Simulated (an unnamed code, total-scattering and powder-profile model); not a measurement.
## Reading a pair distribution function

The sample is crystalline Cd3Cu. G(r) = 4πr[ρ(r) − ρ₀] is calculated in real space: each pair gives a Gaussian of variance (Ui + Uj)(1 − δ₂/r² + Qbroad²r²) and weight bi bj/⟨b⟩², damped by exp(−(Qdamp r)²/2) and cut at Qmax. Settings: X-ray weights (bi = Z), Uiso Cd 0.0042, Cu 0.0049 Å², Qmax 18 Å⁻¹, Qdamp 0.03 Å⁻¹, Qbroad 0.017 Å⁻¹, δ₂ 1 Å², r up to 10.0 Å.

```text
 1.00  -0.61   1.20  -0.82   1.40  -0.90   1.60  -1.07
 1.80  -1.16   2.00  -1.35   2.20  -1.43   2.40  -1.48
 2.60  -2.13   2.80   4.08   3.00   6.43   3.20  -1.17
 3.40   5.12   3.60  -2.58   3.80  -2.22   4.00  -2.53
 4.20  -3.08   4.40  -2.53   4.60  -0.49   4.80   7.24
 5.00  -3.84   5.20  -2.73   5.40  -0.39   5.60  12.82
 5.80   2.52   6.00  -2.10   6.20  -4.19   6.40  -4.29
 6.60  -2.52   6.80  -1.36   7.00  -4.92   7.20   0.55
 7.40  11.82   7.60   4.66   7.80  -4.87   8.00  -4.77
 8.20   4.93   8.40  -1.27   8.60  -0.41   8.80   6.58
 9.00  -5.66   9.20  -5.62   9.40  -3.63   9.60  -2.11
 9.80  -1.15  10.00  17.68
```
(pairs of r in Å and G in Å⁻²)

**Question.** Assign the peaks at low r and give the coordination.

| maximum (Å) | G (Å⁻²) | heaviest pairs near it |
| --- | --- | --- |
| 2.92 | 9.2 | Cd–Cd 2.916 Å, 5.3 per Cd on average; Cd–Cu 2.916 Å, 2.7 per Cd on average |
| 3.37 | 5.6 | Cd–Cd 3.368 Å, 4 per Cd on average; Cd–Cu 3.368 Å, 2 per Cd on average |

Weights bi bj/⟨b⟩² an atom pair: Cd–Cd 1.23, Cd–Cu 0.74, Cu–Cu 0.45.

Below the shortest distance G follows −4πρ₀r with ρ₀ = 0.0524 Å⁻³, a slope of -0.658 Å⁻³. The cut at Qmax adds ripples of period 2π/Qmax = 0.35 Å.

The structure:

Space group Fm-3m (no. 225), a = 6.7350 Å.

| site | atom | x | y | z |
| --- | --- | --- | --- | --- |
| 4b | Cd | 1/2 | 0 | 0 |
| 8c | Cd | 1/4 | 1/4 | 3/4 |
| 4a | Cu | 0 | 0 | 0 |

The structure is made up (other elements in a known structure type) and was relaxed with DFT (PBE) in that symmetry; it need not be stable.

Measured cost: 7.3 s on 4 threads of Arm Neoverse V2, shared host (unnamed code, cell relaxation, PBE, spin-polarised, Cd3Cu, 4 atoms, k-mesh 7×7×7, cutoff 420 eV).

[Logs are printed without paths, hosts, clocks, repeated set-up lines and the standing remarks that a program may print on its own settings, such as how far it seeks lower states.]

[A formula made up here can match a known compound.]
